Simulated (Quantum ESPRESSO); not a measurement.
# GaN (4H polytype, cell built by hand): band edges, effective masses and transport, part 5 of 6

Wanted: the gap, valleys, effective masses and constant-relaxation-time transport of GaN (4H polytype, cell built by hand).

Quantum ESPRESSO 7.5; DFT PBEsol, scalar-relativistic, plane waves, GBRV ultrasoft pseudopotentials.

So far, gap on the ground-state mesh (eV): step 2 (a first look on a coarse mesh) 1.74; step 3 (relaxation) 1.82. The relaxed cell has a = 3.180, c = 10.374 Å (conventional setting).

## (6) Bands along a path

The levels are followed along a path through the zone.

A path through the symmetry points, for the eye.

bands.in reads:

```
&CONTROL
  verbosity = 'high'
  calculation = 'bands'
  prefix      = 'x'
  outdir      = './tmp'
  pseudo_dir  = './pseudo'
/
&SYSTEM
  nbnd = 62
  ibrav       = 0
  nat         = 8
  ntyp        = 2
  ecutwfc     = 45.0
  ecutrho     = 270.0
  occupations = 'fixed'
/
&ELECTRONS
  diago_full_acc = .true.
  diago_thr_init = 1.0d-9
  conv_thr         = 1.0d-12
  mixing_beta      = 0.7
  electron_maxstep = 100
/
ATOMIC_SPECIES
 Ga     69.7230  Ga.upf
 N      14.0070  N.upf
CELL_PARAMETERS angstrom
     3.179877514    0.000000000    0.000000000
    -1.589938757    2.753854708    0.000000000
     0.000000000    0.000000000   10.374383740
ATOMIC_POSITIONS crystal
 Ga     0.666666667   0.333333333  -0.000055370
 Ga     0.000000000   0.000000000   0.249673465
 Ga     0.333333333   0.666666667   0.499944630
 Ga     0.000000000   0.000000000   0.749673465
 N      0.666666667   0.333333333   0.187770782
 N      0.000000000   0.000000000   0.437611123
 N      0.333333333   0.666666667   0.687770782
 N      0.000000000   0.000000000   0.937611123
K_POINTS crystal
 75
   0.000000000  0.000000000  0.000000000 1
   0.062500000  0.000000000  0.000000000 1
   0.125000000  0.000000000  0.000000000 1
   0.187500000  0.000000000  0.000000000 1
   0.250000000  0.000000000  0.000000000 1
   0.312500000  0.000000000  0.000000000 1
   0.375000000  0.000000000  0.000000000 1
   0.437500000  0.000000000  0.000000000 1
      [... 67 more points cut here ...]
```

Command:

```bash
$ OMP_NUM_THREADS=1 mpirun -n 4 pw.x -nk 4 -in bands.in > bands.out
```

What it wrote:

```text
[banner, memory and clock lines left out]
Program PWSCF v.7.5

     Atomic positions and unit cell read from directory:
     ./tmp/x.save/

     Message from routine setup:
     using ibrav=0 with symmetry is DISCOURAGED, use correct ibrav instead

     G-vector sticks info

     bravais-lattice index     =            0
     lattice parameter (alat)  =       6.0091  a.u.
     unit-cell volume          =     613.0704 (a.u.)^3
     number of atoms/cell      =            8
     number of atomic types    =            2
     number of electrons       =        96.00
     number of Kohn-Sham states=           62
     kinetic-energy cutoff     =      45.0000  Ry
     charge density cutoff     =     270.0000  Ry
     Exchange-correlation= SLA  PW   PSX  PSC
                           (   1   4  10   8   0   0   0)

     celldm(1)=   6.009098  celldm(2)=   0.000000  celldm(3)=   0.000000
     celldm(4)=   0.000000  celldm(5)=   0.000000  celldm(6)=   0.000000

     crystal axes: (cart. coord. in units of alat)
               a(1) = (   1.000000   0.000000   0.000000 )
               a(2) = (  -0.500000   0.866025   0.000000 )
               a(3) = (   0.000000   0.000000   3.262510 )

     reciprocal axes: (cart. coord. in units 2 pi/alat)
               b(1) = (  1.000000  0.577350 -0.000000 )
               b(2) = (  0.000000  1.154701  0.000000 )
               b(3) = (  0.000000 -0.000000  0.306512 )

     PseudoPot. # 1 for Ga read from file:
     ./pseudo/Ga.upf
     Pseudo is Ultrasoft + core correction, Zval = 19.0
     Using radial grid of  871 points,  6 beta functions with:
                l(1) =   0
                l(2) =   0
                l(3) =   1
                l(4) =   1
                l(5) =   2
                l(6) =   2
     Q(r) pseudized with  8 coefficients,  rinner =    1.250   1.250   1.250
                                                       1.250   1.250

     PseudoPot. # 2 for N  read from file:
     ./pseudo/N.upf
     Pseudo is Ultrasoft + core correction, Zval =  5.0
     Using radial grid of  729 points,  4 beta functions with:
                l(1) =   0
                l(2) =   0
                l(3) =   1
                l(4) =   1
     Q(r) pseudized with  8 coefficients,  rinner =    0.900   0.900   0.900

     atomic species   valence    mass     pseudopotential
     Ga               19.00    69.72300     Ga( 1.00)
     N                 5.00    14.00700     N ( 1.00)

     12 Sym. Ops. (no inversion) found ( 6 have fractional translation)

   Cartesian axes

     site n.     atom                  positions (alat units)
         1        Ga     tau(   1) = (   0.5000000   0.2886751  -0.0001806  )
         2        Ga     tau(   2) = (   0.0000000   0.0000000   0.8145623  )
         3        Ga     tau(   3) = (  -0.0000000   0.5773503   1.6310746  )
         4        Ga     tau(   4) = (   0.0000000   0.0000000   2.4458175  )
         5        N      tau(   5) = (   0.5000000   0.2886751   0.6126041  )
         6        N      tau(   6) = (   0.0000000   0.0000000   1.4277109  )
         7        N      tau(   7) = (  -0.0000000   0.5773503   2.2438594  )
         8        N      tau(   8) = (   0.0000000   0.0000000   3.0589661  )

   Crystallographic axes

     site n.     atom                  positions (cryst. coord.)
         1        Ga     tau(   1) = (  0.6666667  0.3333333 -0.0000554  )
         2        Ga     tau(   2) = (  0.0000000  0.0000000  0.2496735  )
         3        Ga     tau(   3) = (  0.3333333  0.6666667  0.4999446  )
         4        Ga     tau(   4) = (  0.0000000  0.0000000  0.7496735  )
         5        N      tau(   5) = (  0.6666667  0.3333333  0.1877708  )
         6        N      tau(   6) = (  0.0000000  0.0000000  0.4376111  )
         7        N      tau(   7) = (  0.3333333  0.6666667  0.6877708  )
         8        N      tau(   8) = (  0.0000000  0.0000000  0.9376111  )

     number of k points=    75
                       cart. coord. in units 2pi/alat
        k(    1) = (   0.0000000   0.0000000   0.0000000), wk =   0.0266667
        k(    2) = (   0.0625000   0.0360844   0.0000000), wk =   0.0266667
        k(    3) = (   0.1250000   0.0721688   0.0000000), wk =   0.0266667
        k(    4) = (   0.1875000   0.1082532   0.0000000), wk =   0.0266667
        k(    5) = (   0.2500000   0.1443376   0.0000000), wk =   0.0266667
        k(    6) = (   0.3125000   0.1804220   0.0000000), wk =   0.0266667
        [...]

                       cryst. coord.
        k(    1) = (   0.0000000   0.0000000   0.0000000), wk =   0.0266667
        k(    2) = (   0.0625000   0.0000000   0.0000000), wk =   0.0266667
        k(    3) = (   0.1250000   0.0000000   0.0000000), wk =   0.0266667
        k(    4) = (   0.1875000   0.0000000   0.0000000), wk =   0.0266667
        k(    5) = (   0.2500000   0.0000000   0.0000000), wk =   0.0266667
        k(    6) = (   0.3125000   0.0000000   0.0000000), wk =   0.0266667
        [...]

     Dense  grid:    46003 G-vectors     FFT dimensions: (  32,  32, 108)

     Smooth grid:    24953 G-vectors     FFT dimensions: (  25,  25,  90)

     Dynamical RAM for                 wfc:       2.96 MB

     Dynamical RAM for     wfc (w. buffer):       2.96 MB

     Dynamical RAM for           str. fact:       1.40 MB

     Dynamical RAM for           local pot:       0.00 MB

     Dynamical RAM for          nlocal pot:       4.96 MB

     Dynamical RAM for                qrad:       2.64 MB

     Dynamical RAM for          rho,v,vnew:       4.64 MB

     Dynamical RAM for           G-vectors:       2.82 MB

     Dynamical RAM for          h,s,v(r/c):       0.70 MB

     Dynamical RAM for          <psi|beta>:       0.10 MB

     Dynamical RAM for                 psi:       5.91 MB

     Dynamical RAM for                hpsi:       5.91 MB

     Dynamical RAM for                spsi:       5.91 MB

     Dynamical RAM for      wfcinit/wfcrot:       6.00 MB

     Dynamical RAM for           addusdens:      33.87 MB

     Check: negative core charge=   -0.000001

     The potential is recalculated from file :
     ./tmp/x.save/charge-density

     Starting wfcs are   64 randomized atomic wfcs

     Band Structure Calculation
     Davidson diagonalization with overlap

     Computing kpt #:     1  of    19 on this pool

     Computing kpt #:     2  of    19 on this pool

     Computing kpt #:     3  of    19 on this pool

     Computing kpt #:     4  of    19 on this pool

     Computing kpt #:     5  of    19 on this pool

     Computing kpt #:     6  of    19 on this pool

     Computing kpt #:     7  of    19 on this pool

     Computing kpt #:     8  of    19 on this pool

     Computing kpt #:     9  of    19 on this pool

     Computing kpt #:    10  of    19 on this pool

     Computing kpt #:    11  of    19 on this pool

     Computing kpt #:    12  of    19 on this pool

     Computing kpt #:    13  of    19 on this pool

     Computing kpt #:    14  of    19 on this pool

     Computing kpt #:    15  of    19 on this pool

     Computing kpt #:    16  of    19 on this pool

     Computing kpt #:    17  of    19 on this pool

     Computing kpt #:    18  of    19 on this pool

     Computing kpt #:    19  of    19 on this pool

     ethr =  1.00E-09,  avg # of iterations = 31.6

     End of band structure calculation

          k = 0.0000 0.0000 0.0000 (  3089 PWs)   bands (ev):

   -81.6843 -81.6843 -81.6843 -81.6839 -81.6839 -81.6837 -81.6571 -81.6570
   -81.6540 -81.6540 -81.6540 -81.6540  -5.1802  -4.6054  -4.5915  -4.2101
    -2.5874  -2.5807  -2.5807  -2.5560  -2.5560  -2.5168  -2.5168  -2.5040
    -2.5040  -2.2779  -2.2779  -2.2725  -2.2725  -2.2450  -2.2318  -2.2243
    -2.2243  -2.2045  -2.2045  -0.9786   3.6630   6.9326   6.9459   9.8101
     9.8101  10.2763  10.2763  10.3136  10.3136  10.8070  10.8305  10.8305
    12.6461  14.8197  15.1335  15.2439  19.2101  19.5468  19.7003  20.8566
    20.8566  20.9101  20.9101  21.3060  21.7649  21.7649

          k = 0.0625 0.0361 0.0000 (  3129 PWs)   bands (ev):

   -81.6845 -81.6845 -81.6844 -81.6844 -81.6842 -81.6839 -81.6573 -81.6572
   -81.6544 -81.6544 -81.6543 -81.6543  -5.1395  -4.5787  -4.5654  -4.1988
    -2.5835  -2.5748  -2.5693  -2.5516  -2.5487  -2.5137  -2.5096  -2.5013
    -2.4956  -2.3072  -2.2828  -2.2786  -2.2718  -2.2685  -2.2248  -2.2133
    -2.2034  -2.1904  -2.1672  -0.9496   3.7199   6.9284   6.9433   9.5107
     9.7219  10.0354  10.0793  10.2149  10.2493  10.4318  10.7690  10.7958
    13.0223  15.0237  15.3257  15.5034  19.0723  19.4253  19.5136  20.6395
    20.7766  20.9383  21.0432  21.3446  21.6161  21.7745

          k = 0.1250 0.0722 0.0000 (  3165 PWs)   bands (ev):

   -81.6849 -81.6848 -81.6847 -81.6845 -81.6845 -81.6842 -81.6576 -81.6573
   -81.6549 -81.6547 -81.6546 -81.6545  -5.0233  -4.5050  -4.4932  -4.1684
[...]
20.4733  21.1640  21.2242  21.3904  21.4414  21.8654

          k = 0.1875 0.1083 0.0000 (  3151 PWs)   bands (ev):

[...]
14.4022  15.8293  15.9992  16.7786  18.3365  18.4778  18.7665  19.7103
    20.3061  21.0318  21.3618  21.4133  21.8594  22.1916

     [... levels at further points cut ...]
          k = 0.3333 0.5774 0.0000 (  3132 PWs)   bands (ev):

   -81.6853 -81.6851 -81.6851 -81.6851 -81.6844 -81.6844 -81.6575 -81.6575
   -81.6552 -81.6552 -81.6550 -81.6550  -4.0911  -4.0459  -4.0459  -4.0447
    -2.5166  -2.5166  -2.4444  -2.4202  -2.4202  -2.3542  -2.3485  -2.3485
    -2.3240  -2.3041  -2.3041  -2.2670  -2.2670  -2.2600  -2.2280  -2.2280
    -0.5241  -0.5095  -0.4825  -0.4825   4.5981   4.7833   4.7833   5.4361
     5.9587   5.9587   7.4769   7.4769   7.7813   8.6166   8.6166   9.3126
    16.6781  16.6781  17.1839  17.6226  17.6226  18.6483  18.7447  18.7447
    19.8727  20.5886  21.0246  21.0246  22.9141  22.9141

     XML data file, pseudopotentials, collected wavefunctions
```

It took 55 s on 4 MPI ranks of Arm Neoverse V1, shared host; peak memory 0.09 GiB; 3.7 min of CPU time.

The electronic bands at the labelled points (eV, zero at the Fermi or highest occupied level of the dense run; v1 is the highest filled band, c1 the lowest empty one):

```tsv
point	v4	v3	v2	v1	c1	c2	c3	c4
Γ	-0.52	-0.02	0.00	0.00	1.82	3.99	4.30	4.41
halfway	-1.31	-1.29	-0.63	-0.50	4.15	5.01	5.04	6.35
M	-1.95	-1.90	-1.31	-1.00	3.67	3.98	5.28	5.67
halfway	-2.39	-2.08	-1.63	-1.56	4.58	5.12	6.56	6.61
K	-3.05	-2.21	-2.21	-1.52	5.85	5.85	6.35	6.79
halfway	-1.93	-1.68	-1.19	-0.74	4.84	5.41	5.56	6.78
Γ	-0.52	-0.02	0.00	0.00	1.82	3.99	4.30	4.41
halfway	-0.34	-0.34	-0.04	-0.04	2.25	3.64	4.40	4.42
A	-0.16	-0.16	-0.16	-0.16	2.98	2.98	4.44	4.44
halfway	-1.01	-1.01	-0.75	-0.75	4.36	4.36	5.79	5.79
L	-1.92	-1.92	-1.30	-1.30	4.29	4.29	5.08	5.08
halfway	-2.53	-2.53	-1.60	-1.60	5.11	5.11	6.12	6.12
H	-2.24	-2.24	-1.97	-1.97	5.41	5.41	7.15	7.15
halfway	-1.57	-1.57	-0.87	-0.87	4.89	4.89	6.34	6.34
A	-0.16	-0.16	-0.16	-0.16	2.98	2.98	4.44	4.44
jump to L	-1.92	-1.92	-1.30	-1.30	4.29	4.29	5.08	5.08
halfway	-2.01	-1.62	-1.51	-1.08	3.89	4.16	5.20	5.44
M	-1.95	-1.90	-1.31	-1.00	3.67	3.98	5.28	5.67
jump to H	-2.24	-2.24	-1.97	-1.97	5.41	5.41	7.15	7.15
halfway	-2.79	-2.08	-2.08	-1.73	5.59	5.59	6.59	7.13
K	-3.05	-2.21	-2.21	-1.52	5.85	5.85	6.35	6.79
```

On this path the gap is direct, 1.82 eV, with the valence top at Γ and the conduction bottom at Γ.

(Continued in part 6 of 6.)

[Launcher and loader lines and one remark on files are left out of these logs.]

[Logs are printed without paths, hosts, clocks, repeated set-up lines and the standing remarks that a program may print on its own settings, such as how far it seeks lower states.]

[Hosts, paths, dates, database ids (printed as entryN), source tags and the programs' standing remarks are cut or masked in the printed files.]
